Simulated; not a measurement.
# 1T-MnS2 monolayer in a perpendicular field

Aim: how the 1T-MnS2 monolayer screens a field along its normal, and what the field does to its bands. A positive field points along +c.

Main program and level: unnamed code; plane-wave DFT, PBE-D3(BJ), built-in PAW.

This is a report of a sequence of runs, with most program output left out.

### 1. Starting point

The cell holds 3 atoms: 2 S and 1 Mn. Cell: a = 3.326 Å, b = 3.326 Å, c = 36.208 Å, α = 90.0°, β = 90.0°, γ = 120.0°. Vacuum lies along c.

### 2. Relaxation

The starting cell is a guess, so the in-plane lattice and the atoms are relaxed first, with the slab cut off from its images along the normal.

The input, input.yaml:

```yaml
crystal:
  lattice:
    - [3.325853, 0.0, 0.0]
    - [-1.6629265, 2.8802731873, 0.0]
    - [0.0, 0.0, 36.2076361785]
  atoms:
    - { symbol: S, position: [0.6666666667, 0.3333333333, 0.4639905217] }
    - { symbol: Mn, position: [0.0, 0.0, 0.5], spin: 4.0 }
    - { symbol: S, position: [0.3333333333, 0.6666666667, 0.5360094783] }
  periodic: [true, true, false]
magnetization:
  spin_polarized: true
kpoints:
  mp_grid: { grid: [12, 12, 1] }
hamiltonian:
  xc: pbe
  dispersion: d3bj
scf:
  occupations: { method: fermi_dirac, width: 0.05 }
  convergence: { dr2_threshold: 1.0e-09 }
relax:
  f_tol: 0.004
  max_steps: 90
  cell: {}
output:
  write_potential: true
  write_density: true
  volumetric_format: npy
```

Launch:

```sh
> dft run input.yaml --threads 2 --pin off --max-ram 3072MiB --backend cpu --events-out ev --progress --plain --runs-dir out
```

Wall time 58 s (2 threads of Arm Neoverse V1, shared host); peak memory 0.71 GiB; 1.8 min of CPU time.

Relaxation path:

```csv
step,energy less that of the first step (eV),largest force component (eV/Å),volume (Å³)
1,0.0000,0.1919,346.85
2,-0.0070,0.0028,342.77
3,-0.0082,0.0385,340.11
4,-0.0085,0.0257,338.55
5,-0.0086,0.0009,338.15
6*,-0.0085,0.0010,338.15
```

Relaxation steps marked * repeat the geometry before them on a plane-wave basis chosen anew for their cell, so energy and pressure can jump there.

Forces are held to the 12 operations that the run works with; a distortion that breaks them can't arise in this run.

```csv
cell as run,before,after,change
a (Å),3.326,3.284,-1.3 %
b (Å),3.326,3.284,-1.3 %
```

The atoms that moved most (Å, along periodic axes as changes of fractional coordinates times the final cell, across vacuum about the mean position):

```csv
atom,dx,dy,dz,length
S1,0.000,0.000,-0.037,0.037
S3,0.000,0.000,0.037,0.037
```

Final coordinates:

```xyz
3
Lattice="3.2839 0.0000 0.0000 -1.6420 2.8440 0.0000 0.0000 0.0000 36.2076" Properties=species:S:1:pos:R:3
S     1.6420    0.9480   16.7634
Mn    0.0000    0.0000   18.1038
S     0.0000    1.8960   19.4442
```

Numbers from this step:

```
energy at zero smearing : -5705.3098 eV
total moment            : 2.877 μB
site moments            : -0.009663, 2.657, -0.009663 μB
```

Site moment by atom:

```csv
atom,site moment (μB)
S1,-0.01
Mn2,2.66
S3,-0.01
```

The lattice constant a goes from 3.326 to 3.284 Å.

### 3. Single point, field 0

A sawtooth potential applies the field, turning back in the middle of the vacuum. With the dipole correction the typed value is the field outside the slab. The induced dipole is small, so the SCF threshold is tight.

The cell differs from the one that the last finished run ended in (c 36.208 → 20.681 Å).

The input, input.yaml:

```yaml
crystal:
  lattice:
    - [3.2839150456, 0.0, 0.0]
    - [-1.6419575228, 2.8439538534, 0.0]
    - [0.0, 0.0, 20.6807865048]
  atoms:
    - { symbol: S, position: [0.6666666667, 0.3333333333, 0.4351865437], spin: -0.01 }
    - { symbol: Mn, position: [0.0, 0.0, 0.5], spin: 2.66 }
    - { symbol: S, position: [0.3333333333, 0.6666666667, 0.5648134563], spin: -0.01 }
magnetization:
  spin_polarized: true
kpoints:
  mp_grid: { grid: [18, 18, 1] }
  band_path:
    path: [[0, 0, 0], [0.5, 0, 0], [0.33333333, 0.33333333, 0], [0, 0, 0]]
    npoints: 16
hamiltonian:
  xc: pbe
  dispersion: d3bj
scf:
  occupations: { method: fermi_dirac, width: 0.02585 }
  convergence: { dr2_threshold: 1.0e-10 }
efield:
  axis: 3
  dipole_correction: true
  ramp_position: 0.97
  ramp_width: 0.06
  amplitude: 0
output:
  dos: { projected: true, e_range: [-6, 5] }
  write_potential: true
  write_density: true
  volumetric_format: npy
  elf: true
```

Elapsed: 25 s, on 2 threads; peak memory 0.64 GiB.

This step gave:

* energy at zero smearing: -5705.3093 eV
* site moments: -0.01133, 2.661, -0.01133 μB
* work function, upper face: 5.671 eV
* dipole along the normal: 1.25e-7 e·Å

Running mean over a fixed 2.7 Å (it still follows the layers) of the planar mean; the ramp of the sawtooth is left out. The electron's electrostatic potential energy less the Fermi level by z:

z (Å), electron's electrostatic potential energy less the Fermi level (eV) and a bar from the least value:
```
     2.87       5.67 ##############################
     3.30       5.67 ##############################
     3.73       5.67 ##############################
     4.02       5.67 ##############################
     4.45       5.67 ##############################
     4.88       5.67 ##############################
     5.31       5.67 ##############################
     5.74       5.66 ##############################
     6.03       5.63 ##############################
     6.46       5.53 ##############################
     6.89       5.12 #############################
     7.32       3.80 ##########################
     7.76       1.82 ######################
     8.19      -0.24 #################
     8.47      -1.59 ##############
     8.90      -3.98 #########
     9.34      -6.37 ####
     9.77      -7.84 #
    10.20      -8.27 
    10.48      -8.27 
    10.91      -7.84 #
    11.35      -6.37 ####
    11.78      -3.98 #########
    12.21      -1.59 ##############
    12.49      -0.24 #################
    12.93       1.82 ######################
    13.36       3.80 ##########################
    13.79       5.12 #############################
    14.22       5.53 ##############################
    14.65       5.63 ##############################
    14.94       5.66 ##############################
    15.37       5.67 ##############################
    15.80       5.67 ##############################
    16.23       5.67 ##############################
    16.66       5.67 ##############################
    16.95       5.67 ##############################
    17.38       5.67 ##############################
    17.81       5.67 ##############################
```

The density of states has structure finer than the step of the table below, so its rows give means over 0.2 eV, whole bins alone (the curve runs from -6 to 1.99 eV). Peaks (eV: height): total -4.70: 11.0, -4.04: 11.8, -3.02: 7.91, -2.22: 6.33, 1.11: 9.36, 1.25: 7.90, 1.42: 13.1; up -4.87: 3.45, -4.04: 11.4, -3.90: 5.06, -2.22: 5.08, -2.06: 3.51, -1.07: 3.03, 1.64: 3.67; down -4.70: 9.36, -3.02: 6.54, -0.98: 3.70, 0.40: 2.90, 1.11: 8.07, 1.25: 6.94, 1.42: 12.1.

Density of states against energy, zero at the Fermi level; means over each step; values in states/eV a cell:

```csv
energy (eV),total,up,down
-5.8,0.919,0.551,0.369
-5.6,1.23,0.758,0.472
-5.4,1.48,0.970,0.511
-5.2,2.14,1.54,0.607
-5.0,2.83,2.02,0.801
-4.8,3.90,2.06,1.85
-4.6,3.36,1.05,2.31
-4.4,1.96,0.584,1.37
-4.2,3.49,2.21,1.28
-4.0,4.21,3.80,0.408
-3.8,2.54,2.14,0.399
-3.6,2.01,1.16,0.853
-3.4,2.95,1.41,1.54
-3.2,3.72,1.06,2.66
-3.0,5.41,1.64,3.77
-2.8,2.46,1.54,0.921
-2.6,2.04,0.952,1.09
-2.4,2.51,1.54,0.968
-2.2,4.33,2.98,1.35
-2.0,3.55,2.31,1.24
-1.8,3.06,1.73,1.32
-1.6,2.61,1.64,0.972
-1.4,2.76,1.87,0.896
-1.2,3.00,2.18,0.816
-1.0,2.94,1.70,1.24
-0.8,1.15,0.974,0.180
-0.6,0.924,0.782,0.142
-0.4,0.618,0.512,0.106
-0.2,0.490,0.406,0.0839
0.0,1.14,0.449,0.687
0.2,1.08,0.0201,1.06
0.4,1.84,0,1.84
0.6,1.07,0.00412,1.07
0.8,1.64,0.942,0.699
1.0,4.61,1.67,2.93
1.2,5.17,1.10,4.07
1.4,4.91,1.18,3.73
1.6,2.64,2.64,0
1.8,1.76,1.75,0.0122
```

Projected DOS per atom over height of the atomic layer and energy from the Fermi level. Layers: S Mn S from below.

Ten even steps from '_' (0.11 states/eV) to '@' (3.30 states/eV), each cell a mean:
```
......
..**..
..@@..
__::__
__--__
__..__
______
______
--..--
::::::
::--::
::**::
..::..
::++::
::--::
..::..
::++::
..::..
==::==
::::::
......
______
```
Columns: height of the atomic layer (Å) from 9 to 11.7; rows upwards: energy from the Fermi level (eV) from -5.96 to 1.96.

Projected DOS per atom, spin up over height of the atomic layer and energy from the Fermi level. Layers: S Mn S from below.

Ten even steps from '_' (0.00 states/eV) to '@' (1.88 states/eV), each cell a mean:
```
::::::
::--::
::::::
__..__
______
______
..__..
......
------
::==::
::==::
::@@::
..::..
..++..
..--..
..--..
--@@--
..::..
::::::
------
......
______
```
Columns: height of the atomic layer (Å) from 9 to 11.7; rows upwards: energy from the Fermi level (eV) from -5.96 to 1.96.

Projected DOS per atom, spin down over height of the atomic layer and energy from the Fermi level. Layers: S Mn S from below.

Ten even steps from '_' (0.03 states/eV) to '@' (2.76 states/eV), each cell a mean:
```
______
__++__
__@@__
__::__
__==__
__..__
______
______
..__..
..__..
..__..
..__..
..__..
::--::
::::::
______
______
..__..
--__--
______
______
______
```
Columns: height of the atomic layer (Å) from 9 to 11.7; rows upwards: energy from the Fermi level (eV) from -5.96 to 1.96.

Deep bands are left out, so band numbers here count from the lowest band kept and differ from the log's. Electronic bands along the path, in eV, zero at the Fermi level; # counts the bands kept:

```csv
point,up #7,up #8,up #9,up #10,down #5,down #6,down #7,down #8
Γ,-1.49,0.11,0.11,2.20,0.08,0.08,0.12,0.12
halfway,-1.24,-1.02,-0.45,0.89,-1.37,-1.12,0.15,1.18
M,-2.17,-1.80,-1.73,1.71,-2.19,-1.72,-0.12,0.99
halfway,-2.12,-1.68,-1.37,1.09,-2.58,-2.29,0.51,1.07
K,-2.29,-1.41,-1.41,1.06,-2.59,-2.59,0.78,1.25
halfway,-1.47,-1.14,-0.65,1.03,-2.27,-1.16,0.53,1.09
Γ,-1.49,0.11,0.11,2.20,0.08,0.08,0.12,0.12
```

Spin density in the ca plane at fractional y = 0.000, with atoms of Mn within 0.2 Å of it.

Ten even steps from '0' (0.0 e/Å³) to '9' (4.8 e/Å³), each cell a mean:
```
00000000000000000000000363000000000000000000
00000000000000000000000010000000000000000000
00000000000000000000000000000000000000000000
00000000000000000000000000000000000000000000
00000000000000000000000000000000000000000000
00000000000000000000000000000000000000000000
00000000000000000000000000000000000000000000
00000000000000000000000131000000000000000000
00000000000000000000001595100000000000000000
```
Columns run along c (16.0 Å, from fractional 0.08 to 0.85 of the cell), rows up along a (3.3 Å). Atoms in or near the plane, at fractional coordinates: Mn at (0.50, 0.00).

Electrostatic potential energy in the ca plane at fractional y = 0.000, with atoms of Mn within 0.2 Å of it. With pseudopotentials it is smooth inside the atoms' cores, unlike the true potential.

Ten even steps from '0' (-34 eV) to '9' (4 eV), each cell a mean:
```
99999999999999999999972000279999999999999999
99999999999999999999885101588999999999999999
99999999999999999998887667788899999999999999
99999999999999999998778888877899999999999999
99999999999999999997678888877899999999999999
99999999999999999998778878877899999999999999
99999999999999999999887434788999999999999999
99999999999999999999973000389999999999999999
99999999999999999999971000179999999999999999
```
Columns run along c (16.0 Å, from fractional 0.08 to 0.85 of the cell; values clipped at the 3rd and 97th percentile), rows up along a (3.3 Å). Atoms in or near the plane, at fractional coordinates: Mn at (0.50, 0.00).

Valence density in the ca plane at fractional y = 0.000, with atoms of Mn within 0.2 Å of it. It is the smooth field of the valence electrons, not physical close to the nuclei.

Ten steps, logarithmic in the rise over the least value, from '0' (0 e/Å³) to '9' (23 e/Å³), each cell a mean:
```
00000000000000000000014897410000000000000000
00000000000000000000112454211000000000000000
00000000000000000001122222221100000000000000
00000000000000000011222111222110000000000000
00000000000000000011222111222110000000000000
00000000000000000011222111222100000000000000
00000000000000000001112333211100000000000000
00000000000000000000113676311000000000000000
00000000000000000000015898410000000000000000
```
Columns run along c (16.0 Å, from fractional 0.08 to 0.85 of the cell), rows up along a (3.3 Å). Atoms in or near the plane, at fractional coordinates: Mn at (0.50, 0.00).

The work function of the upper face is 5.67 eV.

### 4. Single point, field 0.1 V/Å

input.yaml: that of step 3 with these lines changed.

```diff
@@ -27,5 +27,4 @@
   ramp_width: 0.06
-  amplitude: 0
+  amplitude: 0.1
 output:
-  dos: { projected: true, e_range: [-6, 5] }
   write_potential: true
@@ -33,2 +32 @@
   volumetric_format: npy
-  elf: true
```

The job ended after 25 s (2 threads; peak memory 0.64 GiB).

The dipole is 0.0245 e·Å.

### 5. Single point, field -0.1 V/Å

input.yaml: that of step 4 with these lines changed.

```diff
@@ -27,3 +27,3 @@
   ramp_width: 0.06
-  amplitude: 0.1
+  amplitude: -0.1
 output:
```

Run time: 25 s. Hardware: 2 threads; peak memory 0.62 GiB; 48 s of CPU time.

The dipole is -0.0245 e·Å.

### 6. Response, atoms held

This step: plane-wave DFT, PBE-D3(BJ), built-in PAW; response to a field along the normal, atoms held.

The dipoles give the slope, and the difference of two potentials shows where the field is screened.

This step gave:

```yaml
equivalent_conductor_thickness_p_eps_0ae: 4.749 Å
distance_between_the_outer_atoms: 2.681 Å
```

The dipole of the cell by applied field:

```csv
applied field (V/Å),dipole of the cell (e·Å)
-0.1000,-0.0245
0.0000,1.2e-7
0.1000,0.0245
```

The total moment stays at 2.88 μB for applied field from -0.1 to 0.1 V/Å.

Local field over the applied field, running mean. From the potentials at -0.1 and 0.1 V/Å; running mean over 2.5 Å. Local field over applied field against z:

z (Å), local field over applied field and a bar:
```
     4.02      1.000 ##############################
     4.45      0.999 ##############################
     4.88      0.998 ##############################
     5.31      0.994 ##############################
     5.74      0.984 ##############################
     6.18      0.960 #############################
     6.61      0.908 ###########################
     7.04      0.813 ########################
     7.47      0.678 ####################
     7.90      0.526 ###############
     8.33      0.368 ###########
     8.76      0.225 ######
     9.19      0.119 ###
     9.62      0.056 #
    10.05      0.026 
    10.63      0.026 
    11.06      0.056 #
    11.49      0.119 ###
    11.92      0.225 ######
    12.35      0.368 ###########
    12.78      0.526 ###############
    13.21      0.678 ####################
    13.64      0.813 ########################
    14.07      0.908 ###########################
    14.51      0.960 #############################
    14.94      0.984 ##############################
    15.37      0.994 ##############################
    15.80      0.998 ##############################
    16.23      0.999 ##############################
    16.66      1.000 ##############################
```

Electrons, planar mean, per unit field. Induced electron density against z:

z (Å), induced electron density (e/Å³ per V/Å) and a bar from the least value:
```
      4.5    0.00000 ###############
      5.0    0.00001 ###############
      5.5    0.00004 ###############
      6.0    0.00013 ###############
      6.5    0.00037 ################
      7.0    0.00098 ###################
      7.5    0.00229 ########################
      8.0    0.00364 ##############################
      8.5    0.00230 ########################
      9.0    0.00098 ###################
      9.5    0.00039 ################
     10.0   -0.00055 #############
     10.5    0.00017 ################
     11.0    0.00023 ################
     11.5   -0.00102 ###########
     12.0   -0.00146 #########
     12.5   -0.00358 
     13.0   -0.00290 ###
     13.5   -0.00136 #########
     14.0   -0.00053 #############
     14.5   -0.00019 ##############
     15.0   -0.00006 ###############
     15.5   -0.00002 ###############
     16.0   -0.00001 ###############
     16.5    0.00000 ###############
```

By hand: between -0.1 and 0.1 V/Å the dipole changes by 0.04902 e·Å, a slope of 0.2451 e·Å²/V. A perfect conductor of thickness t has p = ε₀AEt, so t = 180.95 × 0.2451 / 9.339 = 4.75 Å (e/ε₀ = 180.95 V·Å, A in Å²).

The induced dipole is that of a conductor 4.75 Å thick.

### 7. What came out

```json
{
  "gap without field": "none",
  "work function, upper face": "5.67 eV",
  "equivalent conductor thickness, atoms held": "4.75 Å"
}
```

The induced dipole equals that of a perfect conductor 4.75 Å thick, while the outer atoms lie 2.68 Å apart. There is no gap over 0.03 eV, with or without the field. For an open d or f shell that can be the fault of a semilocal functional without a Hubbard term. The magnetic order is the one reached from the typed start; other orders were not compared.

[Logs are printed without paths, hosts, clocks, repeated set-up lines and the standing remarks that a program may print on its own settings, such as how far it seeks lower states.]

[Hosts, paths, dates, database ids (printed as entryN), source tags and the programs' standing remarks are cut or masked in the printed files.]

[Maps of the electrostatic potential energy from the program leave out the sawtooth potential of an applied field or a dipole correction, so their vacuum need not be flat; planar profiles and work functions include it.]

[The density of states shown here was stored with 400 of the rows of the run's finer table, so its peaks can read low, often by over a quarter, or be missed, and its means over a window can be off by a tenth or more.]
